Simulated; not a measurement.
# 1 ML Fe on Ag(001), 2 substrate layers: which magnetic order is lowest

Does 1 ML Fe on Ag(001), 2 substrate layers prefer parallel or opposed moments?

Main program and level: unnamed code; LDA; plane-wave spin-polarised DFT, collinear, PAW, self-consistent single point; PAW set soft_1.

**1. Starting point**

The cell holds 3 atoms: 2 Ag and 1 Fe. Its edges and angles: a = 2.889 Å, b = 2.889 Å, c = 17.815 Å, α = 90.0°, β = 90.0°, γ = 90.0°. pseudomorphic film on the measured substrate lattice, hard-sphere layer spacings, unrelaxed, 14 A of vacuum. Vacuum lies along c.

**2. Run 1 (ferro +)**

The density is converged from the given moments; the state reached depends on that start.

All moments start parallel, the simplest order.

input.yaml reads:

```yaml
crystal:
  lattice:
    - [2.888885, 0.0, 0.0]
    - [0.0, 2.888885, 0.0]
    - [0.0, 0.0, 17.815088]
  atoms:
    - { symbol: Ag, position: [0.0, 0.0, 0.392925] }
    - { symbol: Ag, position: [0.5, 0.5, 0.507589] }
    - { symbol: Fe, position: [0.0, 0.0, 0.607075], spin: 2.8 }
magnetization:
  spin_polarized: true
kpoints:
  mp_grid: { grid: [14, 14, 1] }
hamiltonian:
  xc: lda
  pseudopotentials: { kind: paw, paw: { folder: soft_1 }, xc_functional: pbe }
scf:
  occupations: { method: fermi_dirac, width: 0.1 }
  lower_state_search: "off"
checkpoint:
  write: ground.run
  compress: false
  write_wavefunctions: false
  write_every: 100000
output:
  write_density: true
  write_potential: true
  elf: true
  volumetric_format: npy
```

The run is started by

```
$ dft run input.yaml --threads 4 --pin off --max-ram 8192MiB --backend cpu --events-out ev --progress --plain --runs-dir out
```

Numbers of over 12 decimals in the logs are rounded to 6 here.

What it wrote:

```text
Engine: dft, aarch64-unknown-linux-gnu
Pseudopotentials: kind: paw
Pseudopotential: Ag, paw, valence charge 19, recommended cutoff 420 eV (normal), soft_1/Ag.paw
Pseudopotential: Fe, paw, valence charge 16, recommended cutoff 420 eV (normal), soft_1/Fe.paw
Functional definition: SPW92
  exchange = slater_x
  correlation = pw_c
Crystal: 3 atoms, lattice volume = 148.679 Å³
Basis set: ecut = 420 eV, 2903 PW (Γ)
Bands: 35, of which v1, the nominal top of the filled ones, is band 27 counted from 1 (26 counted from 0)
Symmetry: 8 space group operations
Space group: P4mm (ITA 99), of the structure as read, at distance tolerance 5.3e-5 Å
Magnetic group: BNS 99.163 (UNI 823), of the structure as read, at distance tolerance 5.3e-5 Å
k-points: 36 of 196
Non-local potential: Ag, projectors of the file, l = 0: 3, l = 1: 2, l = 2: 2, l = 3: 1
Non-local potential: Fe, projectors of the file, l = 0: 3, l = 1: 2, l = 2: 3, l = 3: 1
PAW form: soft (Blöchl's): semilocal exchange-correlation on the pseudo side does not see the compensation charge
PAW frozen core: Ag, regenerated for the run's functional, and the local potential with it (the file was generated under x = pbe(κ = 0.804, μ = 0.219515), c = pbe(β = 0.066725))
PAW frozen core: Fe, regenerated for the run's functional, and the local potential with it (the file was generated under x = pbe(κ = 0.804, μ = 0.219515), c = pbe(β = 0.066725))
PAW one-centre angular grid: Ag, 590 points (default); XC on 64 Gauss nodes
PAW one-centre angular grid: Fe, 590 points (default); XC on 64 Gauss nodes
Initial density: superposition of atomic densities (neutral atoms: chi_scale 0, normalization atom)
Starting moments: Σ|m| = 2.8 μB on 1 of 3 sites
Initial wavefunctions: pseudopotential atomic-orbital guess
Functional: x = slater, c = lda
SCF iter   1: F=—  HF=-19336.360741 eV  |F-HF|=—  |Δ(HF+E_count)|=         —  Δρ=1.03e-1 (↑4.14e-2 ↓1.03e-1)  dr2=7.20e1  dr2_m=1.78e0  M=1.696 μB ∫|m|=1.757 μB  β_m=0.30  ethr=3.10e-3  ⟨swp⟩=8.5  Hψ=11782  notcnv=0
preconditioner: auto → LDOS  [metal: Δε(μ)=0.005 eV  Ē_g=7.505 eV  σ=0.100 eV  W_gap=0.01  n_scr=32 (ndim 8)  ℏωp=16.7 eV  f_vac=0.593  D(μ)=5.18/eV (n_scr^D=42)]
spin=Collinear: LDOS preconditioning applied to the charge; magnetization (m = ρ↑ − ρ↓) channel mixes plain (no charge-response kernel on spin).
SCF iter   2: F=—  HF=-19335.113238 eV  |F-HF|=—  |Δ(HF+E_count)|=    1.25e0  Δρ=6.83e-2 (↑3.91e-2 ↓6.83e-2)  dr2=4.54e1  dr2_m=3.59e-1  M=1.850 μB ∫|m|=1.944 μB  β_m=0.30  ethr=3.10e-3  ⟨swp⟩=2.2  Hψ=4495  notcnv=0  defer=108
SCF iter   3: F=—  HF=-19333.773987 eV  |F-HF|=—  |Δ(HF+E_count)|=    1.34e0  Δρ=3.02e-2 (↑3.02e-2 ↓1.89e-2)  dr2=1.34e1  dr2_m=7.21e-2  M=2.274 μB ∫|m|=2.421 μB  β_m=1.00  ethr=3.10e-3  ⟨swp⟩=2.9  Hψ=4432  notcnv=0  defer=108
SCF iter   4: F=—  HF=-19333.136565 eV  |F-HF|=—  |Δ(HF+E_count)|=   6.37e-1  Δρ=1.99e-2 (↑1.99e-2 ↓1.80e-2)  dr2=6.31e-1  dr2_m=4.51e-1  M=2.748 μB ∫|m|=2.937 μB  β_m=1.00  ethr=3.10e-3  ⟨swp⟩=2.0  Hψ=3464  notcnv=0  defer=96
SCF iter   5: F=—  HF=-19333.072002 eV  |F-HF|=—  |Δ(HF+E_count)|=   6.46e-2  Δρ=6.85e-3 (↑5.38e-3 ↓6.85e-3)  dr2=1.15e-1  dr2_m=4.06e-2  M=2.929 μB ∫|m|=3.099 μB  β_m=1.00  ethr=1.17e-3  ⟨swp⟩=2.2  Hψ=3504  notcnv=0  defer=79
SCF iter   6: F=—  HF=-19333.095824 eV  |F-HF|=—  |Δ(HF+E_count)|=   2.38e-2  Δρ=2.50e-3 (↑1.85e-3 ↓2.50e-3)  dr2=1.54e-2  dr2_m=4.06e-3  M=2.989 μB ∫|m|=3.147 μB  β_m=0.30  ethr=2.12e-4  ⟨swp⟩=2.1  Hψ=3202  notcnv=0  defer=79
Mixer restart at iter 6: flushing history
spin-set hold released at iteration 6 (site moments contracting): the magnetisation degrees of freedom join the quasi-Newton model from the next iteration; the mixer history was flushed
SCF iter   7: F=—  HF=-19333.155456 eV  |F-HF|=—  |Δ(HF+E_count)|=   5.96e-2  Δρ=3.72e-3 (↑1.52e-3 ↓3.72e-3)  dr2=2.71e-2  dr2_m=8.00e-3  M=3.026 μB ∫|m|=3.183 μB  β_m=0.65  ethr=2.84e-5  ⟨swp⟩=2.0  Hψ=3205  notcnv=0  defer=79
SCF iter   8: F=—  HF=-19333.219169 eV  |F-HF|=—  |Δ(HF+E_count)|=   6.37e-2  Δρ=1.92e-3 (↑1.19e-3 ↓1.92e-3)  dr2=2.05e-2  dr2_m=2.50e-3  M=3.079 μB ∫|m|=3.242 μB  β_m=0.79  ethr=2.84e-5  ⟨swp⟩=2.1  Hψ=4632  notcnv=0  defer=79
SCF iter   9: F=—  HF=-19333.221758 eV  |F-HF|=—  |Δ(HF+E_count)|=   2.59e-3  Δρ=2.50e-3 (↑1.72e-3 ↓2.50e-3)  dr2=2.53e-2  dr2_m=2.56e-4  M=3.090 μB ∫|m|=3.259 μB  β_m=0.60  ethr=2.84e-5  ⟨swp⟩=2.1  Hψ=4599  notcnv=0  defer=73
[...]
iter 17 met the thresholds in force, and the SCF goes on: an eigenvalue changes by 1.77 meV, over its tolerance of 1.00 meV (output.eigenvalues, Limitations)
SCF iter  17: F=-19333.218362 eV  HF=-19333.218362 eV  |F-HF|=2.40e-10  |Δ(HF+E_count)|=  9.90e-10  Δρ=6.16e-7 (↑5.12e-7 ↓6.16e-7)  dr2=1.37e-9  dr2_m=1.94e-10  M=3.057 μB ∫|m|=3.227 μB  β_m=0.79  ethr=1.02e-10  ⟨swp⟩=1.7  Hψ=5761  notcnv=0
iter 18 met the thresholds in force, and the SCF goes on: an eigenvalue changes by 2.04 meV, over its tolerance of 1.00 meV (output.eigenvalues, Limitations)
SCF iter  18: F=-19333.218362 eV  HF=-19333.218362 eV  |F-HF|=1.89e-10  |Δ(HF+E_count)|=  4.80e-10  Δρ=3.72e-7 (↑3.06e-7 ↓3.72e-7)  dr2=4.86e-10  dr2_m=3.20e-11  M=3.057 μB ∫|m|=3.227 μB  β_m=1.00  ethr=2.54e-12  ⟨swp⟩=1.2  Hψ=7240  notcnv=0
Mixer restart at iter 18: flushing history
iter 19 met the thresholds in force, and the SCF goes on: an eigenvalue changes by 9.10 meV, over its tolerance of 1.00 meV (output.eigenvalues, Limitations)
SCF iter  19: F=-19333.218362 eV  HF=-19333.218362 eV  |F-HF|=6.45e-9  |Δ(HF+E_count)|=  8.69e-10  Δρ=9.77e-7 (↑6.64e-7 ↓9.77e-7)  dr2=6.61e-9  dr2_m=1.09e-10  M=3.057 μB ∫|m|=3.227 μB  β_m=1.00  ethr=1.00e-12  ⟨swp⟩=1.3  Hψ=7552  notcnv=0  κ⁻¹=1.0e0(r=1)
iter 20 met the thresholds in force, and the SCF goes on: an eigenvalue changes by 25.57 meV, over its tolerance of 1.00 meV (output.eigenvalues, Limitations)
SCF iter  20: F=-19333.218362 eV  HF=-19333.218362 eV  |F-HF|=3.58e-8  |Δ(HF+E_count)|=  9.17e-10  Δρ=2.00e-6 (↑4.21e-7 ↓2.00e-6)  dr2=3.65e-8  dr2_m=1.01e-9  M=3.057 μB ∫|m|=3.227 μB  β_m=1.00  ethr=1.00e-12  ⟨swp⟩=1.0  Hψ=6875  notcnv=0  κ⁻¹=4.4e-2(r=2)
SCF iter  21: F=-19333.218362 eV  HF=-19333.218362 eV  |F-HF|=5.82e-11  |Δ(HF+E_count)|=   1.67e-9  Δρ=1.08e-7 (↑6.70e-8 ↓1.08e-7)  dr2=1.23e-10  dr2_m=2.25e-12  M=3.057 μB ∫|m|=3.227 μB  ethr=1.00e-12  ⟨swp⟩=1.0  Hψ=6379  notcnv=0
SCF 1 converged in 21 iterations: F = -19333.218362 eV  dr2 = 1.23e-10
  greatest PAW one-centre occupation: 1.002 electrons in one spin orbital (limit 2), on the Fe atom at site 2 (counted from 0), in its partial waves of l = 1
WARN: The output density's exchange-correlation potential varies sharply where the density is thin. Do not read a vacuum level from v_tot or v_xc, or from such a field of the output density. On a cell that repeats whose density bears no net charge and no dipole along the vacuum's axis use v_es (v_loc + v_h of the components); under efield.dipole_correction with no amplitude use v_es + v_field, which holds any externa [...]
SCF converged after 21 iterations
an eigenvalue changed by more than its tolerance at an iteration that met the thresholds in force, so the SCF went on 4 times, its first undamped step at iteration 18: the last check found none over its tolerance
Magnetization: 3.0572 μB (28.5286 up, 25.4714 down)
Absolute magnetization: 3.2289 μB (∫|ρ↑−ρ↓|, with the PAW one-centre terms)
Spin contamination: 0.1467 ħ² per cell (⟨S²⟩ above its minimum at these occupations)
Per-site moments (μB) at R_I (Å): [(-0.011446, 1.191665), (0.024785, 1.115586), (3.009205, 1.115586)]
Free energy (F): -19333.218362 eV
Harris-Foulkes:  -19333.218362 eV  (|F-HF|=5.82e-11)
Internal energy: -19333.118894 eV  (E = F + TS)
E sigma→0 (E₀):  -19333.168628 eV
Entropy (-TS):   -0.099468 eV (-33.156 meV/atom)
Fermi energy:    2.146971 eV
--- Per-component energies (eV) ---
  E_band       = -1511.418037
  E_kinetic    = 1258.562331
  E_local      = -51928.324839  (includes V_loc(G=0)·N_el)
  E_nonlocal   = 377.727965
  E_hartree    = 25325.973959
  E_xc         = -420.419899
  E_vxc        = -536.660085  (∫ρ·V_xc dr)
  E_paw        = -8971.924567  (= ΣΔE_a)
  E_vpaw       = -1334.669364  (= ΣTr[D̂ρ^β])
  E_aug_tail   = -0.000221  (compensation charges beyond the density's cutoff)
  E_ewald      = 15023.435225
  E_core_change = 1.851152  (= ΣΔE_core)
  E_smearing   = -0.099468  (= −TS)
  E_closure    = -0.000000  (closes the sum)
  Σ components = -19333.218362   (vs F -19333.218362, Δ=0.00e0)
--- Band table (eV; the first three rows and the last of 72) ---
  k-point 0 ↑: bands = [... 23 lower, -0.7739, -0.7602, -0.3249, 0.2510, 0.2510, 0.4929, 1.4719, 3.6476, ... 4 higher]
  k-point 1 ↑: bands = [... 23 lower, -0.7986, -0.7388, -0.3083, 0.1694, 0.2580, 0.4756, 1.6133, 3.8269, ... 4 higher]
  k-point 2 ↑: bands = [... 23 lower, -0.8946, -0.6510, -0.2607, 0.0014, 0.2719, 0.4314, 1.9855, 4.3097, ... 4 higher]
  k-point 35 ↓: bands = [... 23 lower, 1.9468, 1.9468, 2.9439, 3.7209, 4.8685, 4.8685, 7.7770, 7.7770, ... 4 higher]
```

Run time: 20 s. Hardware: 4 threads of Arm Neoverse V2, shared host; peak memory 0.65 GiB.

The column dr2 measures how far the density is from self-consistency, as an energy; F and HF (Harris–Foulkes) agree once it is small.

Site moment by atom:

| atom | site moment (μB) |
| --- | --- |
| Ag1 | -0.01 |
| Ag2 | 0.02 |
| Fe3 | 3.01 |

The run ends ferromagnetic, with moments up to 3.01 μB.

Spin density in the ca plane at fractional y = 0.000, with atoms of Ag and Fe within 0.2 Å of it.

Ten even steps from '0' (0.0 e/Å³) to '9' (4.6 e/Å³), each cell a mean:
```
00000000000000000000000001661000000000000000
00000000000000000000000000110000000000000000
00000000000000000000000000000000000000000000
00000000000000000000000000000000000000000000
00000000000000000000000000000000000000000000
00000000000000000000000000000000000000000000
00000000000000000000000000330000000000000000
00000000000000000000000002992000000000000000
```
Columns run along c (17.8 Å), rows up along a (2.9 Å). Atoms in or near the plane, at fractional coordinates: Ag at (0.39, 0.00), Fe at (0.61, 0.00).

Valence density in the ca plane at fractional y = 0.000, with atoms of Ag and Fe within 0.2 Å of it. It is the smooth field of the valence electrons, not physical close to the nuclei.

Ten steps, logarithmic in the rise over the least value, from '0' (0 e/Å³) to '9' (23 e/Å³), each cell a mean:
```
00000000000000147984100126995100000000000000
00000000000000025653111113553100000000000000
00000000000000012321111111221000000000000000
00000000000000001111111111110000000000000000
00000000000000011211111111111000000000000000
00000000000000024542111112332000000000000000
00000000000000136874100114774100000000000000
00000000000000148985100126996100000000000000
```
Columns run along c (17.8 Å), rows up along a (2.9 Å). Atoms in or near the plane, at fractional coordinates: Ag at (0.39, 0.00), Fe at (0.61, 0.00).

ELF in the ca plane at fractional y = 0.000, with atoms of Ag and Fe within 0.2 Å of it. It is the smooth field of the valence electrons, not physical close to the nuclei.

Ten even steps from '0' (0.00) to '9' (0.82), each cell a mean:
```
00000000000001246864212214884110000000000000
00000000000001234543222222442111000000000000
00000000000001122322222222222221000000000000
00000000000001122222222233333331000000000000
00000000000001122222222233223321000000000000
00000000000001123432222222332111000000000000
00000000000001245653212213663111000000000000
00000000000001247974211114994110000000000000
```
Columns run along c (17.8 Å), rows up along a (2.9 Å). Atoms in or near the plane, at fractional coordinates: Ag at (0.39, 0.00), Fe at (0.61, 0.00).

**3. Run 2 (antiferro q=(1/2,1/2,0) +−)**

Wavevectors q are in fractions of the reciprocal vectors of the first cell as typed.

Opposed moments come next; the k mesh has the same density, so that energies compare.

The cell is doubled to 6 atoms to hold this order.

input.yaml, the sections that differ from step 2:

```yaml
crystal:
  lattice:
    - [5.77777, 0.0, 0.0]
    - [2.888885, 2.888885, 0.0]
    - [0.0, 0.0, 17.815088]
  atoms:
    - { symbol: Ag, position: [0.0, 0.0, 0.392925] }
    - { symbol: Ag, position: [0.5, 0.0, 0.392925] }
    - { symbol: Ag, position: [0.0, 0.5, 0.507589] }
    - { symbol: Ag, position: [0.5, 0.5, 0.507589] }
    - { symbol: Fe, position: [0.0, 0.0, 0.607075], spin: 2.8 }
    - { symbol: Fe, position: [0.5, 0.0, 0.607075], spin: -2.8 }
kpoints:
  mp_grid: { grid: [7, 14, 1] }
# magnetization, hamiltonian, scf, checkpoint: as in step 2
# output: removed
```

What it wrote:

```text
[...]
Crystal: 6 atoms, lattice volume = 297.357 Å³
Basis set: ecut = 420 eV, 5851 PW (Γ)
Bands: 69, of which v1, the nominal top of the filled ones, is band 54 counted from 1 (53 counted from 0)
Symmetry: 8 space group operations
[...]
k-points: 20 of 98
[...]
Starting moments: Σ|m| = 5.6 μB on 2 of 6 sites
Starting magnetic order: antiferromagnet; a translation exchanges its spin sublattices: spin-degenerate at every k-point
[...]
SCF iter   1: F=—  HF=-38672.397517 eV  |F-HF|=—  |Δ(HF+E_count)|=         —  Δρ=8.63e-2 (↑8.63e-2 ↓8.63e-2)  dr2=1.68e2  dr2_m=4.88e0  M=0.000 μB ∫|m|=2.964 μB  β_m=0.30  ethr=3.10e-3  ⟨swp⟩=6.7  Hψ=5682  notcnv=0  defer=56
[...]
SCF iter  23: F=-38665.944157 eV  HF=-38665.944157 eV  |F-HF|=3.27e-10  |Δ(HF+E_count)|=  4.29e-10  Δρ=9.11e-8 (↑9.11e-8 ↓9.11e-8)  dr2=2.35e-10  dr2_m=3.29e-12  M=0.000 μB ∫|m|=6.535 μB  ethr=1.00e-12  ⟨swp⟩=1.0  Hψ=3519  notcnv=0
SCF 1 converged in 23 iterations: F = -38665.944157 eV  dr2 = 2.35e-10
[...]
SCF converged after 23 iterations
[...]
Magnetization: 0.0000 μB (54.0000 up, 54.0000 down)
Absolute magnetization: 6.5445 μB (∫|ρ↑−ρ↓|, with the PAW one-centre terms)
[...]
Per-site moments (μB) at R_I (Å): [(0.00835544, 1.191665), (-0.00835544, 1.191665), (-3.476327688443014e-17, 1.115586), (-7.962491530761178e-17, 1.115586), (3.025921, 1.115586), (-3.025921, 1.115586)]
Free energy (F): -38665.944157 eV
[...]
Internal energy: -38665.598935 eV  (E = F + TS)
E sigma→0 (E₀):  -38665.771546 eV
Entropy (-TS):   -0.345222 eV (-57.537 meV/atom)
Fermi energy:    2.126832 eV
[...]
```

Elapsed: 24 s, on 4 threads; peak memory 0.96 GiB; 89 s of CPU time.

Site moment by atom:

| atom | site moment (μB) |
| --- | --- |
| Ag1 | 0.01 |
| Ag2 | -0.01 |
| Ag3 | 0.00 |
| Ag4 | 0.00 |
| Fe5 | 3.03 |
| Fe6 | -3.03 |

The run ends antiferromagnetic, with moments up to 3.03 μB, 82.1 meV an atom above the first run in free energy.

**4. Start 3: antiferro q=(0,1/2,0) +−**

A self-consistent run from these starting moments shows which magnetic state they lead to.

This order needs a doubled cell of 6 atoms.

This run holds the same structure in another cell (a 5.778 → 2.889 Å, b 4.086 → 5.778 Å, γ 45.0 → 90.0°).

input.yaml, the sections that differ from step 3:

```yaml
crystal:
  lattice:
    - [2.888885, 0.0, 0.0]
    - [0.0, 5.77777, 0.0]
    - [0.0, 0.0, 17.815088]
  atoms:
    - { symbol: Ag, position: [0.0, 0.0, 0.392925] }
    - { symbol: Ag, position: [0.0, 0.5, 0.392925] }
    - { symbol: Ag, position: [0.5, 0.25, 0.507589] }
    - { symbol: Ag, position: [0.5, 0.75, 0.507589] }
    - { symbol: Fe, position: [0.0, 0.0, 0.607075], spin: 2.8 }
    - { symbol: Fe, position: [0.0, 0.5, 0.607075], spin: -2.8 }
kpoints:
  mp_grid: { grid: [14, 7, 1] }
# magnetization, hamiltonian, scf, checkpoint: as in step 3
```

What it wrote:

```text
[...]
Crystal: 6 atoms, lattice volume = 297.357 Å³
Basis set: ecut = 420 eV, 5817 PW (Γ)
Bands: 69, of which v1, the nominal top of the filled ones, is band 54 counted from 1 (53 counted from 0)
Symmetry: 4 space group operations
[...]
k-points: 32 of 98
[...]
Starting moments: Σ|m| = 5.6 μB on 2 of 6 sites
[...]
Per-site moments (μB) at R_I (Å): [(0.000749618, 1.191665), (-0.000749618, 1.191665), (-5.353229697801457e-17, 1.115586), (9.231391222628952e-17, 1.115586), (3.006597, 1.115586), (-3.006597, 1.115586)]
Free energy (F): -38666.161398 eV
[...]
Internal energy: -38665.897410 eV  (E = F + TS)
E sigma→0 (E₀):  -38666.029404 eV
Entropy (-TS):   -0.263988 eV (-43.998 meV/atom)
Fermi energy:    2.191685 eV
[...]
[key lines of the parts left out:]
SCF converged after 23 iterations
Magnetization: 0.0000 μB (54.0000 up, 54.0000 down)
```

Elapsed: 34 s, on 4 threads; peak memory 1.1 GiB; 2.1 min of CPU time.

Site moment by atom:

| atom | site moment (μB) |
| --- | --- |
| Ag1 | 0.00 |
| Ag2 | 0.00 |
| Ag3 | 0.00 |
| Ag4 | 0.00 |
| Fe5 | 3.01 |
| Fe6 | -3.01 |

The run ends antiferromagnetic, with moments up to 3.01 μB, 45.9 meV an atom above the first run in free energy.

**5. Ranking**

Lowest of the starts tried; no proof of the ground state. Ranking, by row:

| typed order | final state | order kept | energy over the lowest (meV an atom) | energy (meV a magnetic atom) | largest moment (μB) | net moment (μB a cell) | atoms |
| --- | --- | --- | --- | --- | --- | --- | --- |
| ferro + | ferromagnetic | yes | 0 | 0 | 3.009 | 3.057 | 3 |
| antiferro q=(0,1/2,0) +- | antiferromagnetic | yes | 45.89 | 137.7 | 3.007 | 0 | 6 |
| antiferro q=(1/2,1/2,0) +- | antiferromagnetic | yes | 82.09 | 246.3 | 3.026 | 0 | 6 |

**6. Do the couplings give these energies?**

Couplings from a run on the lowest state (constrained moments), the nearest shells, then any above a tenth of the largest J:

| pair | distance (Å) | mean J (meV) | range within the shell (meV) |
| --- | --- | --- | --- |
| Fe–Fe | 2.89 | 22.4 | 0 |
| Fe–Fe | 4.09 | 3.36 | 0 |
| Fe–Fe | 5.78 | -1.79 | 0 |
| Fe–Fe | 6.46 | -0.0742 | 0 |

With E = −Σ J e·e over ordered pairs, summed pair by pair out to 8.17 Å, the orders cost (meV a magnetic atom):

| typed order | self-consistent | from the couplings |
| --- | --- | --- |
| ferro + | 0.0 | 0.0 |
| antiferro q=(0,1/2,0) +- | 137.7 | 115.8 |
| antiferro q=(1/2,1/2,0) +- | 246.3 | 177.8 |

**7. What came out**

| Property | Result |
| --- | --- |
| lowest state found | ferromagnetic (typed ferro +) |
| largest site moment in that state | 3.01 μB |
| net moment a cell in that state | 3.06 μB |
| next state | antiferromagnetic, 138 meV a magnetic atom higher |

**Reading.** Of the runs that finished, the ferromagnetic state from the start «ferro +» lies lowest, with moments up to 3.01 μB, 138 meV a magnetic atom below the next, an antiferromagnetic state. The moments on Fe change by no more than 1 % between the orders, so they keep their size. The couplings rank the orders as the self-consistent runs do; the largest miss is 68.5 meV, on an order at 246 meV.

What this leaves open: Only free energies at a smearing of 0.1 eV are compared; with states at the Fermi level the differences shift at zero width. Only 3 distinct end states were reached, which is no proof of the ground state: further patterns and wavevectors are not in the ranking. The program's own search for lower states was off in the run that this rests on.

[Logs and program files are shortened in this print: banners, set-up blocks, solver, clock and traceback lines can be left out without a mark of their own.]

[Logs are printed without paths, hosts, clocks, repeated set-up lines and the standing remarks that a program may print on its own settings, such as how far it seeks lower states.]

[Hosts, paths, dates, database ids (printed as entryN), source tags and the programs' standing remarks are cut or masked in the printed files.]

[Where a cell is said to come from a database of computed structures, the database is the Materials Project.]
